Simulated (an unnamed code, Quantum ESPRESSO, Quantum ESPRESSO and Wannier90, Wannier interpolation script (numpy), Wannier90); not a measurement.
## 1 ML Co on Mo(110), 1 substrate layers: anomalous Hall and Nernst conductivities from Wannier functions

Wanted: a Wannier model of 1 ML Co on Mo(110), 1 substrate layers with spin–orbit coupling, checked against the run, and its Hall response.

Calculated with Quantum ESPRESSO and Wannier90; PBE, plane waves, spinors with spin–orbit coupling; Wannier interpolation.

### 1. Set-up

The cell holds 2 atoms: 1 Mo and 1 Co. Its edges and angles: a = 2.725 Å, b = 2.725 Å, c = 16.086 Å, α = 90.0°, β = 90.0°, γ = 109.5°. pseudomorphic film on the measured substrate lattice, hard-sphere layer spacings, unrelaxed, 14 A of vacuum. Vacuum lies along c.

Structure file:

```cif
data_structure
_symmetry_space_group_name_H-M 'P 1'
_symmetry_Int_Tables_number 1
_cell_length_a 2.7252
_cell_length_b 2.7252
_cell_length_c 16.0857
_cell_angle_alpha 90.000
_cell_angle_beta 90.000
_cell_angle_gamma 109.471
_cell_volume 112.63
loop_
_atom_site_label
_atom_site_type_symbol
_atom_site_fract_x
_atom_site_fract_y
_atom_site_fract_z
_atom_site_occupancy
Mo1 Mo 0.00000 0.00000 0.43517 1
Co2 Co 0.50000 0.50000 0.56483 1
```

 

### 2. The state with spin–orbit coupling

Anomalous and spin Hall currents need spin–orbit coupling here, so the states are spinors from the start. The run fixes the density and the energy scale for the windows of the Wannier step. With the coupling on, the direction of the moments lowers the symmetry and decides which components may be finite.

Starting order: parallel moments, majority spin along (0.00, 0.00, 1.00).

scf.in reads:

```
&control
  calculation = 'scf', prefix = 'w', outdir = './tmp', pseudo_dir = './pseudo'
/
&system
  ibrav = 0, nat = 2, ntyp = 2
  ecutwfc = 82
  occupations = 'smearing', smearing = 'fd', degauss = 0.003675
  nbnd = 55
  noncolin = .true., lspinorb = .true.
  starting_magnetization(2) = 0.176, angle1(2) = 0.0000, angle2(2) = 0.0000
/
&electrons
  conv_thr = 1e-09, mixing_beta = 0.4, mixing_mode = 'plain', electron_maxstep = 100
/
CELL_PARAMETERS angstrom
 1.57341500 -2.22514500 0.00000000
 1.57341500 2.22514500 0.00000000
 0.00000000 0.00000000 16.08569800
ATOMIC_SPECIES
 Mo 1.0 Mo.upf
 Co 1.0 Co.upf
ATOMIC_POSITIONS crystal
 Mo 0.00000000 0.00000000 0.43516900
 Co 0.50000000 0.50000000 0.56483100
K_POINTS automatic
 8 8 1 0 0 0
```

Command:

```sh
$ OMP_NUM_THREADS=1 mpirun -n 2 pw.x -nk 2 -in scf.in > scf.out
```

What it wrote:

```text
[excerpt: banner, timings and solver notes left out]
Program PWSCF v.7.5 starts
     bravais-lattice index     =            0
     lattice parameter (alat)  =       5.1499  a.u.
     unit-cell volume          =     760.0954 (a.u.)^3
     number of atoms/cell      =            2
     number of atomic types    =            2
     number of electrons       =        31.00
     number of Kohn-Sham states=           55
     kinetic-energy cutoff     =      82.0000  Ry
     charge density cutoff     =     328.0000  Ry
     scf convergence threshold =      1.0E-09
     mixing beta               =       0.4000
     number of iterations used =            8  plain     mixing
     Exchange-correlation= PBE
                           (   1   4   3   4   0   0   0)
     Noncollinear calculation with spin-orbit
     celldm(1)=   5.149948  celldm(2)=   0.000000  celldm(3)=   0.000000
     celldm(4)=   0.000000  celldm(5)=   0.000000  celldm(6)=   0.000000
     crystal axes: (cart. coord. in units of alat)
               a(1) = (   0.577350  -0.816497   0.000000 )
               a(2) = (   0.577350   0.816497   0.000000 )
               a(3) = (   0.000000   0.000000   5.902500 )
     reciprocal axes: (cart. coord. in units 2 pi/alat)
               b(1) = (  0.866025 -0.612372  0.000000 )
               b(2) = (  0.866025  0.612372 -0.000000 )
               b(3) = ( -0.000000  0.000000  0.169420 )
     PseudoPot. # 1 for Mo read from file:
     ./pseudo/Mo.upf
     Pseudo is Norm-conserving + core correction, Zval = 14.0
     Generated using ONCVPSP code by D. R. Hamann
     PseudoPot. # 2 for Co read from file:
     ./pseudo/Co.upf
     Pseudo is Norm-conserving + core correction, Zval = 17.0
     Generated using ONCVPSP code by D. R. Hamann
     atomic species   valence    mass     pseudopotential
     Mo               14.00     1.00000     Mo( 1.00)
     Co               17.00     1.00000     Co( 1.00)
      4 Sym. Ops. (no inversion) found
   Cartesian axes
     site n.     atom                  positions (alat units)
         1        Mo     tau(   1) = (   0.0000000   0.0000000   2.5685849  )
         2        Co     tau(   2) = (   0.5773502   0.0000000   3.3339148  )
     number of k points=    21  Fermi-Dirac smearing, width (Ry)=  0.0037
                       cart. coord. in units 2pi/alat
        k(    1) = (   0.0000000   0.0000000   0.0000000), wk =   0.0156250
        k(    2) = (   0.1082532   0.0765466   0.0000000), wk =   0.0625000
[... cut ...]
    -0.3462  -0.2382   0.3201   0.8702   1.4507   1.6937   1.7374   2.2247
     2.2954   2.8759   3.0011   3.1499   5.1744   5.3678   7.3708   7.6475
     8.8288   9.1057   9.2012   9.4242   9.7570   9.9052  11.5514  11.5978
    11.8587  11.8948  12.5520  12.6540  13.1449  13.2089  13.2254
          k =-0.0000-0.4593 0.0000 (  9516 PWs)   bands (ev):
   -94.5652 -92.7552 -59.4457 -59.4163 -58.8402 -58.2719 -57.3432 -56.1576
   -55.7205 -55.3822 -35.4275 -35.4213 -33.0662 -33.0498 -32.8146 -32.8003
    -2.6414  -2.4931  -2.4069  -2.0471  -1.7091  -1.1183  -0.7602  -0.3408
    -0.2674  -0.1282  -0.0561   0.7897   1.4478   1.5304   1.6827   2.0197
     2.1416   2.4867   2.7765   2.9322   4.4065   4.4598   5.0513   5.3879
     7.9108   8.0220   9.7215   9.8024  10.2127  10.2653  10.5368  10.7883
    11.8891  12.0268  12.2244  12.2671  12.7259  12.7912  14.1753
          k =-0.8660 0.0000 0.0000 (  9512 PWs)   bands (ev):
   -94.5637 -92.7537 -59.4123 -59.3829 -58.8468 -58.2725 -57.3517 -56.1639
   -55.7198 -55.3913 -35.4972 -35.4949 -33.1809 -33.1641 -32.8295 -32.8116
    -2.9359  -2.7956  -2.4242  -2.3319  -1.7888  -1.2031  -0.8912  -0.3245
    -0.2156  -0.1326   0.2381   0.9234   1.6331   1.9401   2.0876   2.2974
     2.5323   3.0245   3.7882   3.8003   6.0105   6.0471   7.1575   7.6991
     7.8774   8.0473   9.5881   9.6987  10.9026  10.9906  11.2609  11.3821
    12.2584  12.2668  12.6408  12.7093  13.3187  13.3208  13.9375
     the Fermi energy is     1.3766 ev
!    total energy              =    -446.38139966 Ry
     estimated scf accuracy    <          1.7E-10 Ry
     smearing contrib. (-TS)   =      -0.00212071 Ry
     internal energy E=F+TS    =    -446.37927895 Ry
     The total energy is F=E-TS. E is the sum of the following terms:
     one-electron contribution =   -1603.15892818 Ry
     hartree contribution      =     801.43830584 Ry
     xc contribution           =     -76.35094636 Ry
     ewald contribution        =     431.69228975 Ry
     total magnetization       =     0.00    -0.00     1.80 Bohr mag/cell
     absolute magnetization    =     2.10 Bohr mag/cell
     convergence has been achieved in  22 iterations
     XML data file, charge density, pseudopotentials, collected wavefunctions
     Called by init_run:
     Called by electrons:
     Called by c_bands:
     Called by *egterg:
     Called by h_psi:
                                        0.00s GPU  (    1007 calls)
     General routines
     Parallel routines
=------------------------------------------------------------------------------=
   JOB DONE.
=------------------------------------------------------------------------------=
=------------------------------------------------------------------------------=
   JOB DONE.
=------------------------------------------------------------------------------=
```

The job ended after 7.2 min (2 MPI ranks of Arm Neoverse V1, shared host; 14 min of CPU time).

This step gave:

```yaml
fermi_energy: 1.377 eV
magnetization: 0, 0, 1.8 μB
absolute_magnetization: 2.1 μB
```

Spin moment in the sphere by atom:

```tsv
atom	x (μB)	y (μB)	z (μB)	size
Mo1	0.00	0.00	0.03	0.03
Co2	0.00	0.00	1.81	1.81
```

The run ends ferromagnetic, in the typed pattern.

### 3. States along a path

A path that lies mostly off the mesh serves as the test of the interpolation.

bands.in reads:

```
&control
  calculation = 'bands', prefix = 'w', outdir = './tmp', pseudo_dir = './pseudo', verbosity = 'low'
/
&system
  ibrav = 0, nat = 2, ntyp = 2
  ecutwfc = 82
  occupations = 'smearing', smearing = 'fd', degauss = 0.003675
  nbnd = 55
  noncolin = .true., lspinorb = .true.
  starting_magnetization(2) = 0.176, angle1(2) = 0.0000, angle2(2) = 0.0000
/
&electrons
  conv_thr = 1e-09, mixing_beta = 0.4, mixing_mode = 'plain', electron_maxstep = 100, diago_full_acc = .true.
/
CELL_PARAMETERS angstrom
 1.57341500 -2.22514500 0.00000000
 1.57341500 2.22514500 0.00000000
 0.00000000 0.00000000 16.08569800
ATOMIC_SPECIES
 Mo 1.0 Mo.upf
 Co 1.0 Co.upf
ATOMIC_POSITIONS crystal
 Mo 0.00000000 0.00000000 0.43516900
 Co 0.50000000 0.50000000 0.56483100
K_POINTS crystal_b
6
 0.00000000 0.00000000 0.00000000 10
 0.50000000 -0.50000000 0.00000000 10
 0.62500002 -0.37499998 0.00000000 10
 0.37499998 0.37499998 0.00000000 10
 0.00000000 0.00000000 0.00000000 10
 0.50000000 0.00000000 0.00000000 10
```

Command:

```sh
$ OMP_NUM_THREADS=1 mpirun -n 2 pw.x -nk 2 -in bands.in > bands.out
```

What it wrote:

```text
[excerpt: banner, timings and solver notes left out]
[banner, memory and clock lines left out]
     bravais-lattice index     =            0
     lattice parameter (alat)  =       5.1499  a.u.
     unit-cell volume          =     760.0954 (a.u.)^3
     number of atoms/cell      =            2
     number of atomic types    =            2
     number of electrons       =        31.00
     number of Kohn-Sham states=           55
     kinetic-energy cutoff     =      82.0000  Ry
     charge density cutoff     =     328.0000  Ry
     Exchange-correlation= PBE
[...]
-94.5682 -92.7584 -59.5046 -59.4750 -58.8289 -58.2727 -57.3262 -56.1481
   -55.7225 -55.3638 -35.3803 -35.3723 -33.1061 -33.0991 -32.4970 -32.4866
    -2.5942  -2.4681  -2.2511  -2.2190  -1.5927  -1.3983  -0.6454  -0.5430
    -0.3494  -0.2376   0.2098   0.7904   1.0413   1.3728   1.4993   1.8586
     3.0191   3.3298   3.3822   3.6315   3.8232   3.9336   4.6754   4.7971
     5.6453   6.0442   8.7776   8.9486  10.0426  10.0773  10.5229  10.6164
    11.0956  11.1626  11.6739  11.7027  12.0583  12.1159  12.1563
     XML data file, pseudopotentials, collected wavefunctions
                                        0.00s GPU  (    1934 calls)
                                        0.00s GPU  (    1934 calls)
```

It took 6.9 min on 2 MPI ranks.

### 4. States on the Wannier mesh

This interface needs every point of a uniform mesh, without symmetry, and many empty states for the outer window.

nscf.in reads:

```
&control
  calculation = 'nscf', prefix = 'w', outdir = './tmp', pseudo_dir = './pseudo', verbosity = 'low'
/
&system
  ibrav = 0, nat = 2, ntyp = 2
  ecutwfc = 82
  occupations = 'smearing', smearing = 'fd', degauss = 0.003675
  nbnd = 176
  noncolin = .true., lspinorb = .true.
  starting_magnetization(2) = 0.176, angle1(2) = 0.0000, angle2(2) = 0.0000
  nosym = .true., noinv = .true.
/
&electrons
  conv_thr = 1e-09, mixing_beta = 0.4, mixing_mode = 'plain', electron_maxstep = 100, diago_full_acc = .true.
/
CELL_PARAMETERS angstrom
 1.57341500 -2.22514500 0.00000000
 1.57341500 2.22514500 0.00000000
 0.00000000 0.00000000 16.08569800
ATOMIC_SPECIES
 Mo 1.0 Mo.upf
 Co 1.0 Co.upf
ATOMIC_POSITIONS crystal
 Mo 0.00000000 0.00000000 0.43516900
 Co 0.50000000 0.50000000 0.56483100
K_POINTS crystal
25
 0.0000000000 0.0000000000 0.0000000000 0.04000000
 0.0000000000 0.2000000000 0.0000000000 0.04000000
 0.0000000000 0.4000000000 0.0000000000 0.04000000
 ... (the rest of the uniform mesh)
```

Command:

```sh
$ OMP_NUM_THREADS=1 mpirun -n 2 pw.x -nk 2 -in nscf.in > nscf.out
```

What it wrote:

```text
[excerpt: banner, timings and solver notes left out]
[banner, memory and clock lines left out]
     bravais-lattice index     =            0
     lattice parameter (alat)  =       5.1499  a.u.
     unit-cell volume          =     760.0954 (a.u.)^3
     number of atoms/cell      =            2
     number of atomic types    =            2
     number of electrons       =        31.00
     number of Kohn-Sham states=          176
     kinetic-energy cutoff     =      82.0000  Ry
     charge density cutoff     =     328.0000  Ry
[...]
37.0128  37.1239  38.0919  38.1001  38.1144  38.1928  38.3810  38.4341
    38.7623  38.7958  38.8512  38.8764  38.8781  38.8968  38.9525  38.9771
    39.7496  39.8294  40.2940  40.3517  40.3687  40.3972  40.7920  40.8658
    40.9217  41.0312  41.5072  41.5108  41.5547  41.6303  41.6630  41.6822
    41.6925  41.7667  42.3481  42.3513  42.6778  42.7215  43.0200  43.0524
     the Fermi energy is     1.3213 ev
     (compare with:     1.3766 eV, computed in scf)
     XML data file, pseudopotentials, collected wavefunctions
                                        0.00s GPU  (     633 calls)
                                        0.00s GPU  (     633 calls)
```

It took 18 min on 2 MPI ranks; 35 min of CPU time.

### 5. Overlaps, projections and spin matrices

Overlaps between neighbouring points give spreads and the position operator; the spin matrices serve the spin current.

pw2wan.in reads:

```
&inputpp
  outdir = './tmp', prefix = 'w', seedname = 'w'
  write_mmn = .true., write_amn = .true., write_spn = .true., spn_formatted = .true.
/
```

Command:

```sh
$ OMP_NUM_THREADS=1 mpirun -n 2 pw2wannier90.x -in pw2wan.in > pw2wannier90.out
```

What it wrote:

```text
[excerpt: banner, timings and solver notes left out]
[banner, memory and clock lines left out]
     Reading nscf_save data
     ./tmp/w.save/
     IMPORTANT: XC functional enforced from input :
     Exchange-correlation= PBE
                           (   1   4   3   4   0   0   0)
     Any further DFT definition will be discarded
     Please, verify this is what you really want
     Reading collected, re-writing distributed wavefunctions
      Spin CASE ( non-collinear )
  Wannier mode is: standalone
  -----------------
  *** Reading nnkp
  -----------------
[...]
0.000000    0.000000    2.568591  1  1  1    1.000000
[... cut ...]
  *** Compute  A projections
  Number of local k points =       25
  AMN calculated
  ---------------
  *** Compute  M
  ---------------
  Number of local k points =       25
  MMN calculated
  ------------------
  *** Compute  Spin
  ------------------
  Number of local k points =       25
  SPIN calculated
  *** Orbital terms are not computed
  *** SHC terms are not computed
  ----------------
  *** Write bands
  ----------------
  *** Plot info is not printed
  *** Parity info is not printed
  ------------
  *** Stop pp
  ------------
     Internal routines:
     Internal routines:
```

Wall time 2.2 min (2 MPI ranks).

### 6. Wannier90

The subspace is chosen for smoothness across the zone with the frozen states kept; with no localisation steps the functions are the projections of the trial orbitals on that subspace.

w.win reads:

```
num_wann = 36
num_bands = 160
exclude_bands = 1-16
dis_win_max = 39.85
dis_froz_max = 4.38
dis_num_iter = 40
dis_conv_tol = 1e-7
dis_mix_ratio = 0.8
num_iter = 0
conv_tol = 1e-6
conv_window = 4
num_print_cycles = 50
guiding_centres = true
spinors = true
spn_formatted = true
write_u_matrices = true
begin projections
f=0.000000,0.000000,0.435169:s;p;d
f=0.500000,0.500000,0.564831:s;p;d
end projections
begin unit_cell_cart
ang
 1.57341500 -2.22514500 0.00000000
 1.57341500 2.22514500 0.00000000
 0.00000000 0.00000000 16.08569800
end unit_cell_cart
begin atoms_frac
Mo 0.00000000 0.00000000 0.43516900
Co 0.50000000 0.50000000 0.56483100
end atoms_frac
mp_grid = 5 5 1
begin kpoints
 0.0000000000 0.0000000000 0.0000000000
 0.0000000000 0.2000000000 0.0000000000
 0.0000000000 0.4000000000 0.0000000000
 ... (the rest of the uniform mesh)
end kpoints
```

Command:

```sh
$ OMP_NUM_THREADS=1 mpirun -n 2 wannier90.x w > wannier90.out
```

What it wrote:

```text
[excerpt: banners, tables of k-points and intermediate centres left out]
                                    SYSTEM
                                    ------
                              Lattice Vectors (Ang)
                    a_1     1.573415  -2.225145   0.000000
                    a_2     1.573415   2.225145   0.000000
                    a_3     0.000000   0.000000  16.085698
                   Unit Cell Volume:     112.63452  (Ang^3)
                        Reciprocal-Space Vectors (Ang^-1)
                    b_1     1.996671  -1.411860   0.000000
                    b_2     1.996671   1.411860  -0.000000
                    b_3    -0.000000   0.000000   0.390607
 *----------------------------------------------------------------------------*
 |   Site       Fractional Coordinate          Cartesian Coordinate (Ang)     |
 +----------------------------------------------------------------------------+
 | mo   1   0.00000   0.00000   0.43517   |    0.00000   0.00000   7.00000    |
 | co   1   0.50000   0.50000   0.56483   |    1.57342   0.00000   9.08570    |
 *----------------------------------------------------------------------------*
                                ------------
                                K-POINT GRID
[... cut ...]
  WF centre and spread   18  ( -0.000000,  0.000000,  6.997281 )     0.89146753
  WF centre and spread   19  (  1.573415,  0.000000,  9.072616 )     1.80076917
  WF centre and spread   20  (  1.573415, -0.000000,  9.070038 )     1.83022604
  WF centre and spread   21  (  1.573415, -0.000000,  9.425799 )     1.99838547
  WF centre and spread   22  (  1.573415, -0.000000,  9.414111 )     2.04777600
  WF centre and spread   23  (  1.573415, -0.000000,  9.335974 )     1.72435531
  WF centre and spread   24  (  1.573415,  0.000000,  9.344225 )     1.76226516
  WF centre and spread   25  (  1.573415,  0.000000,  9.120591 )     1.71167505
  WF centre and spread   26  (  1.573415, -0.000000,  9.142718 )     1.75996589
  WF centre and spread   27  (  1.573415, -0.000000,  9.096812 )     0.53575345
  WF centre and spread   28  (  1.573415,  0.000000,  9.098846 )     0.59204799
  WF centre and spread   29  (  1.573415,  0.000000,  9.088211 )     0.58009048
  WF centre and spread   30  (  1.573415,  0.000000,  9.092870 )     0.60927822
  WF centre and spread   31  (  1.573415, -0.000000,  9.082233 )     0.52658548
  WF centre and spread   32  (  1.573415,  0.000000,  9.087824 )     0.56618243
  WF centre and spread   33  (  1.573415,  0.000000,  9.077837 )     0.51801357
  WF centre and spread   34  (  1.573415,  0.000000,  9.081343 )     0.55869160
  WF centre and spread   35  (  1.573415, -0.000000,  9.083861 )     0.50946606
  WF centre and spread   36  (  1.573415,  0.000000,  9.084326 )     0.53598799
  Sum of centres and spreads ( 28.321470,  0.000000,289.897618 )    50.11620613
         Spreads (Ang^2)       Omega I      =    28.720930397
        ================       Omega D      =     0.066923114
                               Omega OD     =    21.328352620
    Final Spread (Ang^2)       Omega Total  =    50.116206131
 Writing checkpoint file w.chk... done
 *---------------------------------------------------------------------------*
 |                               PLOTTING                                    |
 *---------------------------------------------------------------------------*
 *===========================================================================*
 *===========================================================================*
 All done: wannier90 exiting
```

Wannier90's subspace iteration was stopped at its cap, which is common practice; the check of the interpolation is the first test of the model.

This step gave:

```yaml
gauge_invariant_spread: 28.72 Å²
diagonal_spread: 0.06692 Å²
off_diagonal_spread: 21.33 Å²
total_spread: 50.12 Å²
```

(Continued in part 2 of 3.)

[Logs and program files are shortened in this print: banners, set-up blocks, solver, clock and traceback lines can be left out without a mark of their own.]

[Logs are printed without paths, hosts, clocks, repeated set-up lines and the standing remarks that a program may print on its own settings, such as how far it seeks lower states.]

[Hosts, paths, dates, database ids (printed as entryN), source tags and the programs' standing remarks are cut or masked in the printed files.]

[Where a cell is said to come from a database of computed structures, the database is the Materials Project.]

[Lattice constants of own cells that a recipe calls measured were typed without a cited source.]
